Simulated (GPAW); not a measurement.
# RbBr (honeycomb monolayer): G0W0 with GPAW, start to end

How does a plane-wave GW calculation on RbBr (honeycomb monolayer) run from the first input to the gap?

Program: GPAW 26.7.0. Level of theory: PBE and many-body steps on it, plane waves. Results are calculated unless marked as measured.

## Step 1: The structure

The cell holds 2 atoms: 1 Rb and 1 Br. Cell: a = 5.227 Å, b = 5.227 Å, c = 11.400 Å, α = 90.0°, β = 90.0°, γ = 120.0°. Vacuum lies along c.

The start is a generated structure, not a measured one.

## Step 2: Relaxation

This step: GPAW 26.7.0; DFT, PBE, plane waves, PAW.

Gaps follow bond lengths, so the structure is brought to rest first.

Input file run.py:

```python
import json
import numpy as np
from gpaw.mpi import world
from ase import Atoms
from ase.constraints import FixSymmetry
from ase.filters import FrechetCellFilter
from ase.optimize import BFGS
from gpaw import GPAW, PW, FermiDirac

atoms = Atoms(['Rb', 'Br'],
    cell=[[5.2270568164, 0.0000000000, 0.0000000000],
      [-2.6135284082, 4.5267639900, 0.0000000000],
      [0.0000000000, 0.0000000000, 11.4000000000]],
    scaled_positions=[[0.3333333333, 0.6666666667, 0.4824561404],
      [0.6666666667, 0.3333333333, 0.5175438596]],
    pbc=(True, True, False))
atoms.set_constraint(FixSymmetry(atoms))
atoms.calc = GPAW(mode=PW(550),
    xc='PBE',
    kpts={'size': (6, 6, 1), 'gamma': True},
    occupations=FermiDirac(0.02),
    convergence={'density': 1e-5},
    txt='relax.txt')
steps = []
opt = BFGS(FrechetCellFilter(atoms, mask=[1, 1, 0, 0, 0, 1]), logfile='bfgs.log')
opt.attach(lambda: steps.append([atoms.get_potential_energy(), atoms.cell[:], atoms.positions.copy(), atoms.get_forces()]))
converged = opt.run(fmax=0.03, steps=50)
res = {'converged': bool(converged), 'steps': steps, 'cell': atoms.cell[:], 'frac': atoms.get_scaled_positions()}

if world.rank == 0:
    with open('result.json', 'w') as f:
        json.dump(res, f, default=lambda x: x.tolist())
```

Command:

```console
> mpirun -n 8 gpaw python run.py
```

Numbers of over 12 decimals in the logs are rounded to 6 here.

The program printed:

```text
Step     Time          Energy          fmax
BFGS:    0        -5.446924        1.303106
BFGS:    1        -5.492214        1.107081
BFGS:    2        -5.625968        0.223933
[...]
BFGS:   10        -5.653185        0.055777
BFGS:   11        -5.653689        0.002158
```

Run time: 51 s. Hardware: 8 MPI ranks of Intel Xeon Platinum 8259CL at 2.50GHz (Skylake/Cascade Lake), shared host; peak memory 2.2 GiB; 6.7 min of CPU time.

The steps of the relaxation:

| step | energy less that of the first step (eV) | largest force (eV/Å) |
| --- | --- | --- |
| 1 | 0.0000 | 0.1177 |
| 2 | -0.0453 | 0.0826 |
| 3 | -0.1790 | 0.0647 |
| 4 | -0.1863 | 0.0892 |
| 5 | -0.1871 | 0.0955 |
| 6 | -0.1875 | 0.0970 |
| 7 | -0.1892 | 0.0965 |
| 8 | -0.1921 | 0.0878 |
| 9 | -0.1970 | 0.0628 |
| 10 | -0.2023 | 0.0298 |
| 11 | -0.2063 | 0.0052 |
| 12 | -0.2068 | 0.0003 |

The atoms that moved most (Å):

| atom | dx | dy | dz | length |
| --- | --- | --- | --- | --- |
| Rb1 | 0.000 | 0.000 | 0.199 | 0.199 |
| Br2 | 0.000 | 0.000 | -0.199 | 0.199 |

The relaxed structure:

```
Rb Br
1.0
     5.69835    0.00000    0.00000
    -2.84918    4.93492    0.00000
     0.00000    0.00000   11.40000
Rb Br
1 1
Direct
  0.33333 0.66667 0.49994
  0.66667 0.33333 0.50006
```

## Step 3: Ground state

The ground-state density comes first.

Input file run.py:

```python
import json
import numpy as np
from gpaw.mpi import world
from ase import Atoms
from gpaw import GPAW, PW, FermiDirac

atoms = Atoms(['Rb', 'Br'],
    cell=[[5.6983548979, 0.0000000000, 0.0000000000],
      [-2.8491774489, 4.9349201013, 0.0000000000],
      [0.0000000000, 0.0000000000, 11.4000000000]],
    scaled_positions=[[0.3333333333, 0.6666666667, 0.4999416689],
      [0.6666666667, 0.3333333333, 0.5000577698]],
    pbc=(True, True, False))
calc = GPAW(mode=PW(450),
    xc='PBE',
    kpts={'size': (6, 6, 1), 'gamma': True},
    occupations=FermiDirac(0.001),
    nbands=-7,
    convergence={'density': 1e-6, 'bands': -3},
    maxiter=100,
    txt='gs.txt')
atoms.calc = calc
res = {'energy': atoms.get_potential_energy()}
kpts = calc.get_ibz_k_points()
res['kpts'] = kpts
res['eigenvalues'] = [calc.get_eigenvalues(kpt=k) for k in range(len(kpts))]
res['n_electrons'] = calc.get_number_of_electrons()
calc.write('gs.gpw')

if world.rank == 0:
    with open('result.json', 'w') as f:
        json.dump(res, f, default=lambda x: x.tolist())
```

Command:

```console
> mpirun -n 8 gpaw python run.py
```

The program printed:

```text
__  _  _
 | _ |_)|_||  |
 |__||  | ||/\| - 26.7.0

Input parameters:
  mode=PW(ecut=450.000000),
  convergence={'density': 1e-06, 'bands': -3},
  kpts=MonkhorstPack(size=(6, 6, 1), gamma=True),
  maxiter=100,
  nbands=-7,
  occupations=Occupations(name='fermi-dirac', width=0.001, fixmagmom=False),
  xc=XC(name='PBE')
  [... matrices ...]
Diagonalizing LCAO Hamiltonian
Converting LCAO to pw mode

        Rb    Br

Atoms  # Å, Bohr magnetons
|   | symbol |         x |        y |        z |    initial magnetic moments |
| 0 |     Rb | -0.000000 | 3.289947 | 5.699335 | ( 0.0000,  0.0000,  0.0000) |
| 1 |     Br |  2.849177 | 1.644973 | 5.700659 | ( 0.0000,  0.0000,  0.0000) |

Unit cell  # Å
| periodic |         x |        y |         z |   lengths |     angles |
|      yes |  5.698355 | 0.000000 |  0.000000 |  5.698355 |  90.000000 |
|      yes | -2.849177 | 4.934920 |  0.000000 |  5.698355 |  90.000000 |
|       no |  0.000000 | 0.000000 | 11.400000 | 11.400000 | 120.000000 |

Number of symmetries: 6
Symmetry operations  # r_c * U_cc + t_c -> r_c
|   | kind |            matrix            |
| 0 |  σ   |  1, 1, 0,  0,-1, 0,  0, 0, 1 |
| 1 |  E   |  1, 0, 0,  0, 1, 0,  0, 0, 1 |
| 2 |  C3  |  0, 1, 0, -1,-1, 0,  0, 0, 1 |
| 3 |  σ   |  0,-1, 0, -1, 0, 0,  0, 0, 1 |
| 4 |  σ   | -1, 0, 0,  1, 1, 0,  0, 0, 1 |
| 5 |  C3  | -1,-1, 0,  1, 0, 0,  0, 0, 1 |

BZ-sampling:
  Number of BZ points: 36
  Number of IBZ points: 7

  Monkhorst-Pack size: [6, 6, 1]
  Monkhorst-Pack shift: [0.083333, 0.083333, 0.0]

K-points  # in reciprocal-cell coordinates
|   |                                coordinates |     weight |
| 0 | (  0.00000000,   0.00000000,   0.00000000) | 0.02777778 |
| 1 | (  0.16666667,   0.00000000,   0.00000000) | 0.16666667 |
| 2 | (  0.33333333,  -0.16666667,   0.00000000) | 0.16666667 |
| 3 | (  0.33333333,   0.00000000,   0.00000000) | 0.16666667 |
| 4 | (  0.33333333,   0.33333333,   0.00000000) | 0.05555556 |
| 5 | (  0.50000000,   0.33333333,   0.00000000) | 0.33333333 |
| 6 | (  0.50000000,   0.50000000,   0.00000000) | 0.08333333 |

Plane wave coefficients: 6975
Cutoff: 450.000000 eV

Spin-components: 1 (collinear spins)
Bands:           15
Projectors:      10
Spin-degeneracy: 2
Datatype:        complex128

  Storage: CPU
  Wave functions: 11_536_560 bytes (1_442_070 per core)
  Projectors: 16_151_184 bytes (2_018_898 per core)
  [... matrices ...]
Parallelization:
  kpt:    4
  domain: 2
  band:   1

Density:
  Valence electrons: 16.0
  Components: 1
  Grid points: [28 28 56]
  Charge: 0.0  # |e|

Potential:
  Grid points: [28 28 56]

species:
  Rb:
    name:    Rubidium
    Z:       37.0
    valence: 9
    core:    28
    charge:  0.0  # [|e|]
    compensation charges:
      type: gauss
      rc: 0.38  # [Å]
      lmax: 2
    cutoffs:
      filter: 2.43  # [Å]
      core: 1.99  # [Å]
    projectors
    | kind |    occ | energy [eV] | rcut [Å] |
    |   4s |  2.000 |     -31.879 |    1.376 |
    |   5s |  1.000 |      -2.231 |    1.376 |
    |   4p |  6.000 |     -15.966 |    1.270 |
    |    p |        |      11.245 |    1.270 |
    |    d |        |       0.000 |    1.217 |

    Using partial waves for Rb as LCAO basis

  Br:
    name:    Bromine
    Z:       35.0
    valence: 7
    core:    28
    charge:  0.0  # [|e|]
    compensation charges:
      type: gauss
      rc: 0.35  # [Å]
      lmax: 2
    cutoffs:
      filter: 1.98  # [Å]
      core: 2.38  # [Å]
    projectors
    | kind |    occ | energy [eV] | rcut [Å] |
    |   4s |  2.000 |     -20.121 |    1.111 |
    |   4p |  5.000 |      -7.861 |    1.111 |
    |    s |        |       7.091 |    1.111 |
    |    p |        |      19.351 |    1.111 |
    |    d |        |       0.000 |    1.111 |

    Using partial waves for Br as LCAO basis

Reference energy: -152005.600152  # eV

eigensolver:
  PPCG
  Converge bands: -3
  niter=2

density mixing:
  MSR1-Mixer
  Pratt-step length: 0.05
  Maximum mixing coefficient: 0.75
  Old densities: 10
  SVD Regularization: 0.005
  Good broyden scale: 1.0
  Trust region scale: 1.0
  Backstep threshold: 4.0
  History deletion threshold: 6.0
  Fourier metric: weight=20.0, sigma=0.015

occupation numbers:
  Fermi-Dirac:
    width: 0.0010  # eV

poisson solver:
  ecut: 3600.000000  # eV

xc functional:
  name: PBE with 2 nearest neighbor stencil

Initialization done in: 1.690 s

convergence criteria:
- Maximum integral of absolute [dens]ity change: 1e-06 electrons / valence electron
- Maximum [total energy] change in last 3 cyles: 0.0005 eV / valence electron
- Maximum integral of absolute [eigenst]ate change: 4e-08 eV^2 / valence electron
maximum number of iterations: 100

SCF iterations
|iter     |     time |      energy | eigst |  dens |
|iter:   1|  |   -6.036990 | +1.62 |       |
|iter:   2|  |   -5.963612 | +0.31 | -1.15 |
|iter:   3|  |   -5.652763 | -0.69 | -1.18 |
|iter:   4|  |   -5.650506 | -1.53 | -1.58 |
|iter:   5|  |   -5.650737c| -2.18 | -2.01 |
|iter:   6|  |   -5.650787c| -2.35 | -2.83 |
|iter:   7|  |   -5.650795c| -3.63 | -3.31 |
|iter:   8|  |   -5.650795c| -4.67 | -4.28 |
|iter:   9|  |   -5.650795c| -5.59 | -5.04 |
|iter:  10|  |   -5.650795c| -6.49 | -5.84 |
|iter:  11|  |   -5.650795c| -6.98 | -6.36c|
|iter:  12|  |   -5.650795c| -7.68c| -6.82c|

Converged in 12 steps
SCF loop duration: 3.485 s (0.290 s/step)
Energy contributions relative to reference atoms: (reference = -152005.600152)
  [... matrices ...]
Energy contributions:
  Kinetic:           7.813942
  Coulomb:          -7.429472
  Zero:             -0.056176
  External:          0.000000
  Xc:               -5.979089
  Entropy:          -0.000000
  Spinorbit:         0.000000
  ----------------------------
  Free energy:      -5.650795
  Extrapolated:     -5.650795

dipole moment: (-2.003425, 1.156673, -0.000800)  # |e|*Ang

Fermi level: -2.776
Eigenvalues  # (at kpt = [0.000, 0.000, 0.000])
| band index |      eig [eV] | occ [0-2] |
|          0 |       -29.335 |     2.000 |
|          1 |       -16.151 |     2.000 |
|          2 |       -13.541 |     2.000 |
|          3 |       -13.421 |     2.000 |
|          4 |       -13.421 |     2.000 |
|          5 |        -4.470 |     2.000 |
|          6 |        -4.470 |     2.000 |
|          7 |        -4.272 |     2.000 |
|          8 |        -0.097 |     0.000 |
|          9 |         1.494 |     0.000 |
|         10 |         1.717 |     0.000 |
|         11 |         3.281 |     0.000 |
|         12 |         3.801 |     0.000 |
|         13 |         4.332 |     0.000 |
|         14 |         4.406 |     0.000 |

Gap: 4.175 eV
Transition (v -> c):
  (s=0, k=0, n=7, [0.00, 0.00, 0.00]) -> (s=0, k=0, n=8, [0.00, 0.00, 0.00])
No difference between direct/indirect transitions
vacuum-level: 1.467  # V
# Writing to gs.gpw (mode='')
  [... matrices ...]
```

The job ended after 7.4 s (8 MPI ranks; peak memory 1.4 GiB).

This step gave:

```yaml
total_energy: -5.651 eV
gap: 4.175 eV
k_of_the_valence_top: 0, 0, 0
k_of_the_conduction_bottom: 0, 0, 0
least_direct_gap: 4.175 eV
```

The gap is direct, at Γ.

## Step 4: Empty states on the mesh, 6×6×1 mesh, 530 bands

The sums over transitions need many empty states on a uniform mesh; this step solves for them.

Input file run.py:

```python
import json
import numpy as np
from gpaw.mpi import world
from gpaw import GPAW

calc = GPAW('gs.gpw').fixed_density(kpts={'size': (6, 6, 1), 'gamma': True},
    parallel={'domain': 1, 'band': 1},
    txt='nscf.txt')
calc.diagonalize_full_hamiltonian(nbands=530)
calc.write('full.gpw', mode='all')
res = {}
kpts = calc.get_ibz_k_points()
res['kpts'] = kpts
res['eigenvalues'] = [calc.get_eigenvalues(kpt=k) for k in range(len(kpts))]
res['n_electrons'] = calc.get_number_of_electrons()

if world.rank == 0:
    with open('result.json', 'w') as f:
        json.dump(res, f, default=lambda x: x.tolist())
```

Command:

```console
> mpirun -n 7 gpaw python run.py
```

The program printed:

```text
Diagonalizing LCAO Hamiltonian
Converting LCAO to pw mode
convergence criteria:
- Maximum integral of absolute [eigenst]ate change: 4e-08 eV^2 / valence electron
maximum number of iterations: 100

SCF iterations
|iter     |     time |      energy | eigst |  dens |
|iter:   1|  |             | +1.51 |       |
|iter:   2|  |             | +0.37 |       |
|iter:   3|  |             | -0.58 |       |
[...]
|iter:  13|  |             | -6.91 |       |
|iter:  14|  |             | -7.34 |       |
|iter:  15|  |             | -7.68c|       |
SCF steps: 15
  __  _  _
 | _ |_)|_||  |
 |__||  | ||/\| - 26.7.0

Input parameters:
  mode=PW(ecut=450.000000),
  convergence={'density': 1e-06, 'bands': -3},
  gpts=array([28, 28, 56]),
  kpts=MonkhorstPack(size=(6, 6, 1), gamma=True),
  maxiter=100,
  nbands=15,
  occupations=Occupations(name='fermi-dirac', width=0.001, fixmagmom=False),
  parallel={'domain': 1, 'band': 1},
  xc=XC(name='PBE')
Matrix size: 6867x6867
# Writing to full.gpw (mode='all')
  [... matrices ...]

timing:  # [seconds]
  Total: 222.172  # ━━━━━━━━━━━━━━━━━━━━━━━━━━━━━━━━━━━━━━━━━━━━━━━━━━━━━━━━━
```

The job ended after 3.8 min (7 MPI ranks; peak memory 22 GiB; 27 min of CPU time).

This step gave:

```yaml
gap: 4.175 eV
k_of_the_valence_top: 0, 0, 0
k_of_the_conduction_bottom: 0, 0, 0
least_direct_gap: 4.175 eV
k_points_computed: 7
lowest_point_of_the_top_converged_band_above_the_valence_top: 82.3828 eV
```

On this mesh the gap is 4.175 eV.

## Step 5: Screening and self-energy, 6×6×1 mesh, 242 bands, screening to 48 eV

G0W0 replaces the xc potential by the self-energy, built once from these orbitals. Only a window of levels is corrected, while the sums run over the empty bands that the input names.

This step: G0W0 on PBE, plane waves, PAW.

Input file run.py:

```python
import json
import numpy as np
from gpaw.mpi import world
from gpaw.response.g0w0 import G0W0

gw = G0W0('full.gpw',
    filename='gw',
    kpts=[0],
    bands=(6, 10),
    ecut=48,
    nbands=242,
    truncation='2D',
    integrate_gamma='sphere',
    q0_correction=True,
    frequencies={'type': 'nonlinear', 'domega0': 0.15, 'omega2': 15.0},
    eta=0.1,
    nblocksmax=True)
gw.calculate()
res = {mode: {k: v for k, v in r.items() if k != 'sigma_eskwn'}
       for mode, r in gw.all_results.items()}

if world.rank == 0:
    with open('result.json', 'w') as f:
        json.dump(res, f, default=lambda x: x.tolist())
```

Command:

```console
> mpirun -n 8 gpaw python run.py
```

The program printed:

```text
Using integrator: PointIntegrator
NonLinearFrequencyDescriptor(from 0.000 to 76.710 eV, 165 points)
Nonperiodic BCs:  [False False  True]
Using integrator: PointIntegrator
NonLinearFrequencyDescriptor(from 0.000 to 76.710 eV, 165 points)
Nonperiodic BCs:  [False False  True]
Applying analytical 2D correction to W:
    Evaluating Gamma point contribution to W on a 13x13x1 grid
  ___  _ _ _
 |   || | | |
 | | || | | |
 |__ ||_____|
 |___|

BZ k-points: Symmetries present (total): 6

  [... matrices ...]
36 k-points: 6 x 6 x 1 Monkhorst-Pack grid + [1/12,1/12,0.000000]
7 k-points in the irreducible part of the Brillouin zone
       k-points in crystal coordinates                weights
   0:     0.00000000    0.00000000    0.00000000          1/36
   1:     0.16666667    0.00000000    0.00000000          6/36
   2:     0.33333333   -0.16666667    0.00000000          6/36
   3:     0.33333333    0.00000000    0.00000000          6/36
   4:     0.33333333    0.33333333    0.00000000          2/36
   5:     0.50000000    0.33333333    0.00000000         12/36
   6:     0.50000000    0.50000000    0.00000000          3/36

Distributing spins, k-points and bands (1 x 1 x 4) over 1 process
Number of blocks: 8

Quasi particle states:
k-points (IBZ indices): [0]
Band range: (6, 10)
  [... matrices ...]
Computational parameters:
Plane wave cut-off: 48 eV
Number of bands: 242
Coulomb cutoff: 2D
Broadening: 0.1 eV

fxc modes: GW
Kernel: RPA
Using full-frequency real axis integration
Summing all q:

Calculating screened Coulomb potential
2D Coulomb truncation
NonLinearFrequencyDescriptor(from 0.000 to 76.710 eV, 165 points)
Removing empty qpoint cache files...

Calculating chi0 body with:
    Ground state adapter containing:
    Number of spins: 1
    Number of kpoints: 36
    Number of irreducible kpoints: 7
    Number of completely occupied states: 8
    Number of partially occupied states: 8
    Occupied states memory: 5.359375 M / cpu

    Linear response parametrization:
    q_c: [1.3877787807814457e-17, 1.3877787807814457e-17, 0.0]
    Number of frequency points: 165
    Planewave cutoff: 48.0
    Number of bands: 242
    Number of planewaves: 271
    Broadening (eta): 0.1
    comm.size: 8
    kncomm.size: 1
    blockcomm.size: 8

    Memory estimate of potentially large arrays:
        chi0_wGG: 23.112803 M / cpu
Integrating chi0 body.

Symmetries of q_c:
    Direct symmetries (Uq -> q): 6
    Indirect symmetries (TUq -> q): 6
In total 12 allowed symmetries.

  [... matrices ...]
7 groups of equivalent kpoints. 80.555556% reduction.

Integral kind: spectral function
Integrating chi0 head and wings.

Symmetries of q_c:
    Direct symmetries (Uq -> q): 6
    Indirect symmetries (TUq -> q): 6
In total 12 allowed symmetries.

  [... matrices ...]
7 groups of equivalent kpoints. 80.555556% reduction.

Integral kind: spectral function wings

Calculating chi0 body with:
    Ground state adapter containing:
    Number of spins: 1
    Number of kpoints: 36
    Number of irreducible kpoints: 7
    Number of completely occupied states: 8
    Number of partially occupied states: 8
    Occupied states memory: 5.359375 M / cpu

[... the further q-points ...]

Results:
f:      Occupation numbers
eps:     KS-eigenvalues [eV]
vxc:     KS vxc [eV]
exx:     Exact exchange [eV]
sigma:   Self-energies [eV]
dsigma:  Self-energy derivatives
Z:       Renormalization factors
qp:      QP-energies [eV]

k-point 0 (0): (0.000, 0.000, 0.000)                GW
band       f     eps     vxc     exx   sigma  dsigma       Z      qp
                                                                   GW
   6   1.000  -4.470 -14.669 -18.645   1.233  -0.200   0.833  -6.756
   7   1.000  -4.272 -14.206 -18.251   1.209  -0.198   0.835  -6.639
   8   0.000  -0.097  -4.048  -1.645  -1.206  -0.078   0.927   1.014
   9   0.000   1.494  -3.084  -1.309  -0.789  -0.067   0.937   2.418
```

Run time: 2.2 min. Hardware: 8 MPI ranks; peak memory 4 GiB.

Numbers from this step:

```
G0W0 gap on the points computed              : 7.653 eV
least direct G0W0 gap on the computed points : 7.653 eV
Z at the valence top                         : 0.8348
Z at the conduction bottom                   : 0.9275
starting gap on the mesh                     : 4.175 eV
k of the valence top                         : 0, 0, 0
k of the conduction bottom                   : 0, 0, 0
```

The gap on the mesh goes from 4.18 eV to 7.65 eV, a correction of +3.48 eV.

Limits: finite bands, cutoff and mesh; no spin-orbit coupling. v1 is the top filled band, c1 the lowest empty one. Levels before and after the correction, in eV, zero at the valence-band top of each column:

|  | conduction bottom | valence top |
| --- | --- | --- |
| Kohn-Sham | 4.18 | 0.00 |
| G0W0 | 7.65 | 0.00 |

```csv
,level,energy (eV)
Kohn-Sham,Γ v2,-0.198
Kohn-Sham,Γ v1,0.000
Kohn-Sham,Γ c1,4.175
Kohn-Sham,Γ c2,5.766
G0W0,Γ v2,-0.117
G0W0,Γ v1,0.000
G0W0,Γ c1,7.653
G0W0,Γ c2,9.057
```

## Step 6: Where the time went

Times are wall times on the hardware named with each run, good to a factor of about two.

| step | time | share | memory (GiB) |
| --- | --- | --- | --- |
| relaxation | 51 s | 12 % | 2.2 |
| ground state | 7.4 s | 2 % | 1.4 |
| empty states on the mesh | 3.8 min | 54 % | 22 |
| screening and self-energy | 2.2 min | 32 % | 4.0 |

## Step 7: Summary of results

```yaml
pbe_gap: 4.18 eV, direct
g0w0_gap_on_the_mesh: 7.65 eV
gw_settings: 6×6×1 mesh, 242 bands, screening to 48 eV, full frequency, Hilbert transform
known_limits: not at the basis limit; no spin-orbit coupling
```

In words: G0W0 moves the gap on the mesh from 4.18 eV to 7.65 eV (+3.48 eV), with Z of 0.83 and 0.93 at the edges. Only 1 of the mesh's irreducible points was corrected, so a valley elsewhere could overtake. The dearest step here is «empty states on the mesh». Bands and cutoff are finite, so the gap is not at the basis limit. The miss can reach some tenths of an eV and take either sign; the mesh is an error of its own. These stock PAW sets were not made for GW; the filled d or f shell of Br lies in the frozen core, which bears on start and correction. In the G0W0 run levels were corrected at 1 k point alone, so a gap called «on the mesh» is the least over those, and an edge elsewhere would be missed. The many-body steps are scalar-relativistic: spin-orbit coupling is not in them.

[Paths, hosts, dates, memory and timing lines, banners, echoed tables and standing remarks are left out of the program output.]

[Logs are printed without paths, hosts, clocks, repeated set-up lines and the standing remarks that a program may print on its own settings, such as how far it seeks lower states.]

[Runs of the session that timed out or met a known fault of the program may be left out.]

[Hosts, paths, dates, database ids (printed as entryN), source tags and the programs' standing remarks are cut or masked in the printed files.]
